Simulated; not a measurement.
# Al(111) / 6.0 Å vacuum / Au(111): current against voltage

Do two unlike metals across vacuum rectify? Test case: Al(111) / 6.0 Å vacuum / Au(111).

Calculated with an electronic-structure code; plane-wave DFT, PBEsol, PAW files; density and current solved under bias between two reservoirs (Landauer), atoms on ideal sites; PAW set soft_1.

**1. Starting point**

The cell holds 22 atoms: 11 Al and 11 Au. Cell: a = 2.862 Å, b = 2.862 Å, c = 67.270 Å, α = 90.0°, β = 90.0°, γ = 120.0°. It derives from Al and Au. Regions: left lead, 11 atoms (11 Al); right lead, 11 atoms (11 Au). Vacuum lies along c.

**2. Under bias**

The density is solved on a 8×8 mesh with one point along the slab's normal, since vacuum closes the cell; the transmission takes a finer 22×22 mesh, because tunnelling weighs small parts of the zone. The current is taken at 300 K, and the energy step of 0.036 eV resolves that Fermi function; the density is filled with the wider smearing of 0.1 eV, which the coarser mesh needs. The outer part of each lead acts as a reservoir. Both signs of the bias are run because the two electrodes differ.

input.yaml reads:

```yaml
crystal:
  lattice:
    - [2.862347037, 0.0, 0.0]
    - [-1.4311735185, 2.4788652485, 0.0]
    - [0.0, 0.0, 67.2703293016]
  atoms:
    - { symbol: Al, position: [0.0, 0.0, 0.1040577632] }
    - { symbol: Al, position: [0.3333333333, 0.6666666667, 0.1387996263] }
    - { symbol: Al, position: [0.6666666667, 0.3333333333, 0.1735414894] }
    - { symbol: Al, position: [0.0, 0.0, 0.2082833525] }
    - { symbol: Al, position: [0.3333333333, 0.6666666667, 0.2430252155] }
    - { symbol: Al, position: [0.6666666667, 0.3333333333, 0.2777670786] }
    - { symbol: Al, position: [0.0, 0.0, 0.3125089417] }
    - { symbol: Al, position: [0.3333333333, 0.6666666667, 0.3472508047] }
    - { symbol: Al, position: [0.6666666667, 0.3333333333, 0.3819926678] }
    - { symbol: Al, position: [0.0, 0.0, 0.4167345309] }
    - { symbol: Al, position: [0.3333333333, 0.6666666667, 0.4514763939] }
    - { symbol: Au, position: [0.0, 0.0, 0.5406687624] }
    - { symbol: Au, position: [0.3333333333, 0.6666666667, 0.5761961099] }
    - { symbol: Au, position: [0.6666666667, 0.3333333333, 0.6117234573] }
    - { symbol: Au, position: [0.0, 0.0, 0.6472508047] }
    - { symbol: Au, position: [0.3333333333, 0.6666666667, 0.6827781522] }
    - { symbol: Au, position: [0.6666666667, 0.3333333333, 0.7183054996] }
    - { symbol: Au, position: [0.0, 0.0, 0.753832847] }
    - { symbol: Au, position: [0.3333333333, 0.6666666667, 0.7893601945] }
    - { symbol: Au, position: [0.6666666667, 0.3333333333, 0.8248875419] }
    - { symbol: Au, position: [0.0, 0.0, 0.8604148893] }
    - { symbol: Au, position: [0.3333333333, 0.6666666667, 0.8959422368] }
kpoints:
  mp_grid: { grid: [8, 8, 1] }
hamiltonian:
  xc: pbesol
  pseudopotentials: { kind: paw, paw: { folder: soft_1 }, xc_functional: pbe }
scf:
  occupations: { method: fermi_dirac, width: 0.1 }
  max_iter: 80
output:
  current_voltage:
    leads: [[4, 5], [15, 16]]
    bias: [0.5, -0.5, 1.0, -1.0]
    kmesh: [22, 22]
    de: 0.036
    electrode_ends: [10, 11]
  write_potential: true
  write_density: true
  volumetric_format: npy
  elf: true
```

Run with:

```console
$ dft run input.yaml --threads 4 --pin off --max-ram 15360MiB --backend cpu --events-out ev --progress --plain --runs-dir out
```

Numbers of over 12 decimals in the logs are rounded to 6 here.

The program printed:

```text
Engine: dft, aarch64-unknown-linux-gnu
Pseudopotentials: kind: paw
Pseudopotential: Al, paw, valence charge 3, recommended cutoff 420 eV (normal), soft_1/Al.paw
Pseudopotential: Au, paw, valence charge 19, recommended cutoff 420 eV (normal), soft_1/Au.paw
Functional definition: PBEsol
  exchange = pbesol_x
  correlation = pbesol_c
Crystal: 22 atoms, lattice volume = 477.308 Å³
Basis set: ecut = 420 eV, 9381 PW (Γ)
Bands: 146, of which v1, the nominal top of the filled ones, is band 121 counted from 1 (120 counted from 0)
Symmetry: 6 space group operations
Space group: P3m1 (ITA 156), of the structure as read, at distance tolerance 7.8e-5 Å
k-points: 10 of 64 (time reversal used)
Non-local potential: Al, projectors of the file, l = 0: 2, l = 1: 2, l = 2: 1
Non-local potential: Au, projectors of the file, l = 0: 3, l = 1: 2, l = 2: 2, l = 3: 1
PAW form: soft (Blöchl's): semilocal exchange-correlation on the pseudo side does not see the compensation charge
PAW frozen core: Al, regenerated for the run's functional, and the local potential with it (the file was generated under x = pbe(κ = 0.804, μ = 0.219515), c = pbe(β = 0.066725))
PAW frozen core: Au, regenerated for the run's functional, and the local potential with it (the file was generated under x = pbe(κ = 0.804, μ = 0.219515), c = pbe(β = 0.066725))
PAW one-centre angular grid: Al, 110 points (default); XC on 64 Gauss nodes
PAW one-centre angular grid: Au, 590 points (default); XC on 64 Gauss nodes
Initial wavefunctions: pseudopotential atomic-orbital guess
Functional: x = pbesol(κ = 0.804, μ = 0.123457), c = pbesol(β = 0.046)
SCF iter   1: F=—  HF=-148878.480899 eV  |F-HF|=—  |Δ(HF+E_count)|=         —  Δρ=8.39e-2  dr2=4.72e3  ethr=3.10e-3  ⟨swp⟩=8.2  Hψ=6413  notcnv=0  defer=27
preconditioner: auto → LDOS  [metal: Δε(μ)=0.017 eV  Ē_g=6.160 eV  σ=0.100 eV  W_gap=0.04  n_scr=52 (ndim 8)  ℏωp=21.1 eV  f_vac=0.196  D(μ)=20.20/eV (n_scr^D=196)  β→1.0]
SCF iter   2: F=—  HF=-148870.378537 eV  |F-HF|=—  |Δ(HF+E_count)|=    8.10e0  Δρ=3.15e-2  dr2=8.89e2  ethr=3.10e-3  ⟨swp⟩=3.0  Hψ=3067  notcnv=0  defer=63
SCF iter   3: F=—  HF=-148868.286447 eV  |F-HF|=—  |Δ(HF+E_count)|=    2.09e0  Δρ=4.01e-2  dr2=1.36e1  ethr=3.10e-3  ⟨swp⟩=2.9  Hψ=3257  notcnv=0  defer=61
SCF iter   4: F=—  HF=-148865.594472 eV  |F-HF|=—  |Δ(HF+E_count)|=    2.69e0  Δρ=5.41e-3  dr2=2.80e1  ethr=3.10e-3  ⟨swp⟩=2.3  Hψ=2577  notcnv=0  defer=68
SCF iter   5: F=—  HF=-148865.500727 eV  |F-HF|=—  |Δ(HF+E_count)|=   9.37e-2  Δρ=2.67e-3  dr2=8.43e-1  ethr=3.10e-3  ⟨swp⟩=2.0  Hψ=1463  notcnv=0  defer=68
SCF iter   6: F=—  HF=-148865.478448 eV  |F-HF|=—  |Δ(HF+E_count)|=   2.23e-2  Δρ=1.04e-3  dr2=8.15e-1  ethr=3.48e-4  ⟨swp⟩=2.4  Hψ=2307  notcnv=0  defer=67
SCF iter   7: F=—  HF=-148865.476227 eV  |F-HF|=—  |Δ(HF+E_count)|=   2.22e-3  Δρ=3.39e-4  dr2=3.57e-2  ethr=3.37e-4  ⟨swp⟩=1.4  Hψ=1395  notcnv=0  defer=67
SCF iter   8: F=—  HF=-148865.474138 eV  |F-HF|=—  |Δ(HF+E_count)|=   2.09e-3  Δρ=1.08e-4  dr2=4.01e-3  ethr=1.48e-5  ⟨swp⟩=1.8  Hψ=1865  notcnv=0  defer=67
SCF iter   9: F=—  HF=-148865.474076 eV  |F-HF|=—  |Δ(HF+E_count)|=   6.20e-5  Δρ=3.06e-5  dr2=1.11e-4  ethr=1.66e-6  ⟨swp⟩=1.6  Hψ=1644  notcnv=0  defer=67
SCF iter  10: F=—  HF=-148865.474044 eV  |F-HF|=—  |Δ(HF+E_count)|=   3.25e-5  Δρ=1.45e-5  dr2=1.69e-6  ethr=4.58e-8  ⟨swp⟩=1.9  Hψ=2012  notcnv=0  defer=67
SCF iter  11: F=—  HF=-148865.474240 eV  |F-HF|=—  |Δ(HF+E_count)|=   1.96e-4  Δρ=4.14e-6  dr2=1.47e-7  ethr=7.00e-10  ⟨swp⟩=2.4  Hψ=2470  notcnv=0  defer=67
SCF iter  12: F=-148865.474240 eV  HF=-148865.474240 eV  |F-HF|=1.01e-8  |Δ(HF+E_count)|=   1.93e-8  Δρ=1.13e-6  dr2=1.58e-8  ethr=4.13e-11  ⟨swp⟩=15.4  Hψ=5641  notcnv=0
SCF 1 converged in 12 iterations: F = -148865.474240 eV  dr2 = 1.58e-8
  greatest PAW one-centre occupation: 1.000 electrons in one spin orbital (limit 2), on the Au atom at site 18 (counted from 0), in its partial waves of l = 0
bias +0 V, iteration  1: dr2 1.82e-1 eV, mean Fermi level 9.9514 eV
bias +0 V, iteration  2: dr2 1.00e-2 eV, mean Fermi level 9.9469 eV
bias +0 V, iteration  3: dr2 3.71e-4 eV, mean Fermi level 9.9489 eV
bias +0 V, iteration  4: dr2 3.25e-5 eV, mean Fermi level 9.9478 eV
bias +0 V, iteration  5: dr2 4.04e-6 eV, mean Fermi level 9.9481 eV
bias +0 V, iteration  6: dr2 6.90e-7 eV, mean Fermi level 9.9481 eV
bias +0 V, iteration  7: dr2 2.85e-8 eV, mean Fermi level 9.9481 eV
bias +0.5 V, iteration  1: dr2 1.27e2 eV, mean Fermi level 9.9632 eV
bias +0.5 V, iteration  2: dr2 1.67e1 eV, mean Fermi level 9.9534 eV
bias +0.5 V, iteration  3: dr2 7.66e-3 eV, mean Fermi level 9.9451 eV
bias +0.5 V, iteration  4: dr2 1.84e-4 eV, mean Fermi level 9.9474 eV
bias +0.5 V, iteration  5: dr2 3.36e-5 eV, mean Fermi level 9.9474 eV
bias +0.5 V, iteration  6: dr2 3.83e-6 eV, mean Fermi level 9.9479 eV
bias +0.5 V, iteration  7: dr2 2.40e-7 eV, mean Fermi level 9.9479 eV
bias +0.5 V, iteration  8: dr2 3.22e-8 eV, mean Fermi level 9.9479 eV
bias -0.5 V, iteration  1: dr2 8.28e-4 eV, mean Fermi level 9.9478 eV
bias -0.5 V, iteration  2: dr2 1.14e-5 eV, mean Fermi level 9.9488 eV
bias -0.5 V, iteration  3: dr2 7.77e-7 eV, mean Fermi level 9.9489 eV
bias -0.5 V, iteration  4: dr2 1.31e-7 eV, mean Fermi level 9.9490 eV
bias -0.5 V, iteration  5: dr2 8.85e-9 eV, mean Fermi level 9.9490 eV
bias +1 V, iteration  1: dr2 5.68e-3 eV, mean Fermi level 9.9449 eV
bias +1 V, iteration  2: dr2 4.19e-4 eV, mean Fermi level 9.9462 eV
bias +1 V, iteration  3: dr2 2.81e-4 eV, mean Fermi level 9.9467 eV
bias +1 V, iteration  4: dr2 5.29e-6 eV, mean Fermi level 9.9470 eV
bias +1 V, iteration  5: dr2 2.42e-6 eV, mean Fermi level 9.9471 eV
bias +1 V, iteration  6: dr2 3.67e-7 eV, mean Fermi level 9.9471 eV
bias +1 V, iteration  7: dr2 2.81e-8 eV, mean Fermi level 9.9471 eV
bias -1 V, iteration  1: dr2 2.22e-3 eV, mean Fermi level 9.9486 eV
bias -1 V, iteration  2: dr2 4.06e-4 eV, mean Fermi level 9.9507 eV
bias -1 V, iteration  3: dr2 1.79e-4 eV, mean Fermi level 9.9517 eV
bias -1 V, iteration  4: dr2 7.94e-6 eV, mean Fermi level 9.9519 eV
bias -1 V, iteration  5: dr2 3.62e-6 eV, mean Fermi level 9.9520 eV
bias -1 V, iteration  6: dr2 4.31e-7 eV, mean Fermi level 9.9521 eV
bias -1 V, iteration  7: dr2 1.44e-7 eV, mean Fermi level 9.9521 eV
bias -1 V, iteration  8: dr2 1.36e-8 eV, mean Fermi level 9.9521 eV
transmission: 156 of 1560 steps passed
transmission: 312 of 1560 steps passed
[...]
transmission: 1768 of 1768 steps passed
WARN: The output density's exchange-correlation potential varies sharply where the density is thin. Do not read a vacuum level from v_tot or v_xc, or from such a field of the output density. On a cell that repeats whose density bears no net charge and no dipole along the vacuum's axis use v_es (v_loc + v_h of the components); under efield.dipole_correction with no amplitude use v_es + v_field, which holds any externa [...]
SCF converged after 12 iterations
Free energy (F): -148865.474240 eV
Harris-Foulkes:  -148865.474240 eV  (|F-HF|=1.01e-8)
Internal energy: -148865.164104 eV  (E = F + TS)
E sigma→0 (E₀):  -148865.319172 eV
Entropy (-TS):   -0.310136 eV (-14.097 meV/atom)
Fermi energy:    9.938315 eV
--- Per-component energies (eV) ---
  E_band       = -4321.376650
  E_kinetic    = 6598.385544
  E_local      = -1754020.836103  (includes V_loc(G=0)·N_el)
  E_nonlocal   = 1227.659758
  E_hartree    = 874739.837132
  E_xc         = -2761.399670
  E_vxc        = -3187.438750  (∫ρ·V_xc dr)
  E_paw        = -110518.136191  (= ΣΔE_a)
  E_vpaw       = -4418.780218  (= ΣTr[D̂ρ^β])
  E_aug_tail   = 0.018189  (compensation charges beyond the density's cutoff)
  E_ewald      = 835865.691911
  E_core_change = 3.615327  (= ΣΔE_core)
  E_smearing   = -0.310136  (= −TS)
  E_closure    = 0.000000  (closes the sum)
  Σ components = -148865.474240   (vs F -148865.474240, Δ=0.00e0)
--- Band table (eV; the first three rows and the last of 10) ---
  k-point 0: bands = [... 117 lower, 7.8482, 7.8482, 7.9151, 7.9151, 7.9457, 8.3760, 9.2362, 9.3904, ... 21 higher]
  k-point 1: bands = [... 117 lower, 7.8682, 7.9412, 8.1578, 8.7149, 8.7457, 9.4740, 9.9782, 10.3852, ... 21 higher]
  k-point 2: bands = [... 117 lower, 8.4694, 8.5472, 9.1667, 9.7234, 9.9414, 10.8088, 10.8859, 11.7286, ... 21 higher]
  k-point 9: bands = [... 117 lower, 9.3223, 9.4121, 9.6527, 9.7234, 10.0806, 10.6531, 11.1147, 11.2459, ... 21 higher]
--- Current–voltage curve ---
  leads      : [4, 5] from 7.00 to 30.37 and [15, 16] from 36.37 to 60.27 Å, reservoirs outside 21.87 and 45.06
  electrodes : end at 30.37 and 36.37 Å
  density    : 183 bands, filled at a thermal energy of 1.000e-1 eV; current at 300 K
  bias (V)   current (A)   every other point   every other energy   edges, levels   drop (V)   electrons moved   misfit (meV)   iterations
        +0      0.0000e0            0.0000e0             0.0000e0        0.0000e0     +0.000            0.00e0           50.1   7
      +0.5     2.1027e-7           1.8242e-7            2.1022e-7      1.3939e-13     +0.496           6.28e-3           49.8   8
      -0.5    -2.2789e-7          -2.5025e-7           -2.2790e-7      2.0617e-10     -0.495          -6.28e-3           50.5   5
        +1     3.7982e-7           3.6840e-7            3.7967e-7      3.5073e-13     +0.990           1.23e-2           49.9   7
        -1    -4.8643e-7          -5.1830e-7           -4.8642e-7       2.1616e-9     -0.989          -1.22e-2           50.4   8
  At 0 V the conductance is 4.1418e-7 S, 5.8374e12 S/m².
```

Elapsed: 8.8 min, on 4 threads of Arm Neoverse V1, shared host; peak memory 2.4 GiB.

Numbers from this step:

```
free energy                               : -148865.4742 eV
energy at zero smearing                   : -148865.3192 eV
Fermi energy                              : 9.938 eV
conductance at 0 V                        : 5.84e12 S/m²
conductance at 0 V per cell               : 0.005346 G₀
current at 0.5 V                          : 2.10e-7 A
voltage drop at 0.5 V                     : 0.4960 V
current at -0.5 V                         : -2.28e-7 A
voltage drop at -0.5 V                    : -0.4951 V
current at 1 V                            : 3.80e-7 A
voltage drop at 1 V                       : 0.9905 V
current at -1 V                           : -4.86e-7 A
voltage drop at -1 V                      : -0.9891 V
cell area                                 : 7.095 Å²
I/V at the lowest positive bias, per cell : 0.005428 G₀
```

Cell area 7.095 Å². The current through one cell, I by bias:

```tsv
bias (V)	current through one cell, I (nA)
-1.000	-486
-0.500	-228
0.000	0
0.500	210
1.000	380
```

Curves for up to five of the biases; the window between the two Fermi levels is ±V/2. Transmission per spin, zone mean against energy, zero at the mean Fermi level; read off at these points:

```tsv
energy (eV)	0 V	0.5 V	-0.5 V	1 V	-1 V
-0.792	-	-	-	0.00300	0.00350
-0.720	-	-	-	0.00309	0.00369
-0.648	-	-	-	0.00314	0.00390
-0.612	-	-	-	0.00325	0.00402
-0.540	-	0.00386	0.00396	0.00342	0.00425
-0.468	-	0.00405	0.00408	0.00342	0.00449
-0.396	-	0.00423	0.00434	0.00367	0.00472
-0.360	-	0.00424	0.00449	0.00379	0.00482
-0.288	0.00473	0.00436	0.00478	0.00408	0.00490
-0.216	0.00472	0.00443	0.00510	0.00451	0.00512
-0.144	0.00491	0.00482	0.00542	0.00482	0.00546
-0.108	0.00508	0.00685	0.00557	0.00486	0.00563
-0.072	0.00568	0.00494	0.00572	0.00497	0.00581
-0.036	0.00533	0.00501	0.00586	0.00509	0.00601
0.000	0.00525	0.00515	0.00597	0.00564	0.00621
0.036	0.00526	0.00531	0.00578	0.00522	0.00642
0.108	0.00561	0.00566	0.00616	0.00501	0.00685
0.144	0.00582	0.00591	0.00635	0.00632	0.00706
0.216	0.00621	0.00646	0.00664	0.00516	0.00742
0.288	0.00668	0.00622	0.00658	0.00544	0.00729
0.360	-	0.00580	0.00706	0.00525	0.00776
0.396	-	0.00607	0.00730	0.00541	0.00801
0.468	-	0.00645	0.00780	0.00669	0.00836
0.540	-	0.00692	0.00840	0.00620	0.00823
0.612	-	-	-	0.00672	0.00880
0.648	-	-	-	0.00725	0.00910
0.720	-	-	-	0.00761	0.00976
0.792	-	-	-	0.00737	0.0105
```

Open channels of the leads at 0 V, zone mean against energy, zero at the Fermi level:

```tsv
energy (eV)	channels left	channels right
-0.288	1.29	0.75
-0.252	1.28	0.75
-0.216	1.25	0.775
-0.180	1.28	0.787
-0.144	1.30	0.787
-0.108	1.33	0.800
-0.072	1.33	0.787
-0.036	1.33	0.787
0.000	1.33	0.800
0.036	1.30	0.787
0.072	1.33	0.787
0.108	1.33	0.787
0.144	1.35	0.787
0.180	1.37	0.787
0.216	1.39	0.787
0.252	1.42	0.787
0.288	1.39	0.787
```

Hartree potential energy less that at 0 V, planar mean against z:

```tsv
z (Å)	0.5 V (eV)	-0.5 V (eV)	1 V (eV)	-1 V (eV)
0.0	0.0042	-0.0127	0.00796	-0.0302
2.5	0.122	-0.133	0.242	-0.272
5.0	0.230	-0.238	0.459	-0.479
7.5	0.250	-0.248	0.498	-0.493
10.0	0.249	-0.248	0.498	-0.494
12.5	0.249	-0.251	0.497	-0.498
15.0	0.249	-0.252	0.498	-0.499
17.5	0.249	-0.246	0.497	-0.491
20.0	0.249	-0.243	0.496	-0.483
22.5	0.249	-0.246	0.496	-0.491
25.0	0.249	-0.248	0.496	-0.493
27.5	0.249	-0.248	0.498	-0.495
30.0	0.248	-0.247	0.495	-0.492
32.5	0.148	-0.141	0.296	-0.285
35.0	-0.210	0.213	-0.411	0.407
37.5	-0.243	0.244	-0.480	0.482
40.0	-0.247	0.249	-0.492	0.496
42.5	-0.247	0.249	-0.492	0.497
45.0	-0.246	0.248	-0.491	0.497
47.5	-0.246	0.249	-0.493	0.498
50.0	-0.248	0.250	-0.495	0.501
52.5	-0.250	0.250	-0.499	0.502
55.0	-0.250	0.250	-0.500	0.503
57.5	-0.250	0.251	-0.500	0.504
60.0	-0.248	0.249	-0.496	0.500
62.5	-0.216	0.212	-0.431	0.425
65.0	-0.103	0.0963	-0.205	0.190
```

Electrostatic potential energy in the ca plane at fractional y = 0.667, with atoms of Al and Au within 0.2 Å of it. With pseudopotentials it is smooth inside the atoms' cores, unlike the true potential.

Values in eV, 5 rows by 16 columns, each cell a mean:
```
 -3   7  -2   4  10   9  13  14  15  14   0  -7  11   9  11  -5
  2   9   3   7   5   3  12  14  15  14   5   0   9  -5   8   1
  9  12  10  10   0   0   9  14  15  15  12  10  -2 -31  -4  10
 10  12  11  10   1   3   9  14  15  15  13  11  -4 -31  -7  11
  5  10   6   8   2  -2  11  14  15  14   8   5   6 -18   5   5
```
Columns run along c (16.0 Å, from fractional 0.38 to 0.61 of the cell; values clipped at the 3rd and 97th percentile), rows up along a (2.9 Å). Atoms in or near the plane, at fractional coordinates: Al at (0.45, 0.33), Au at (0.58, 0.33).

(Part 1 of 2 ends here.)

[Logs are printed without paths, hosts, clocks, repeated set-up lines and the standing remarks that a program may print on its own settings, such as how far it seeks lower states.]

[Hosts, paths, dates, database ids (printed as entryN), source tags and the programs' standing remarks are cut or masked in the printed files.]
